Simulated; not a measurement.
Records of electronic-structure calculations.

### How much does Nb in Ir(111), 2x2 scatter?

The cell holds 44 atoms: 43 Ir and 1 Nb. Cell: a = 5.430 Å, b = 5.430 Å, c = 24.434 Å, α = 86.8°, β = 93.2°, γ = 120.0°. It derives from Ir. Regions: lead, 24 atoms (24 Ir); scattering region, 20 atoms (19 Ir and 1 Nb). The structure is stacked along c, and the current runs across the ab planes.

```yaml
method: plane-wave DFT, PBE, PAW files; ballistic transport by layer matching (Landauer), zero bias; PAW set soft_1 (and 1 further level or step)
program: unnamed code
settings_of_one_run: cutoff 420 eV, 5×5×1 k-mesh, Fermi-Dirac occupations, smearing width 0.1 eV, face Ir(111), defect Nb, site substitutional, lateral cell 2x2, PAW set soft 1
cost: 2 runs, 7.7 min in all on 4 threads of Arm Neoverse V1, shared host (the runs of this entry)
notes: Spin-orbit coupling is left out, which matters for Ir.
share_of_channels_that_pass_rigid: 0.699
area_resistance_rigid: 0.218 fΩ m²
resistivity_per_at_from_the_area_resistance_times_3_over_4_rigid: 2.95 µΩ cm
```

The plane of defects adds 0.22 fΩ m². Scaled to one atomic per cent that is 3.9 µΩ cm as it stands and 2.9 with the factor 3/4 for isotropic scattering on a spherical Fermi surface; with the reflection in place of the resistance taken as linear in the density it would be 2.1. These are rough estimates of the dilute value, not bounds. One Nb in each 2x2 cell reflects 30 % of the lead's channels.

[Logs are printed without paths, hosts, clocks, repeated set-up lines and the standing remarks that a program may print on its own settings, such as how far it seeks lower states.]

[Hosts, paths, dates, database ids (printed as entryN), source tags and the programs' standing remarks are cut or masked in the printed files.]
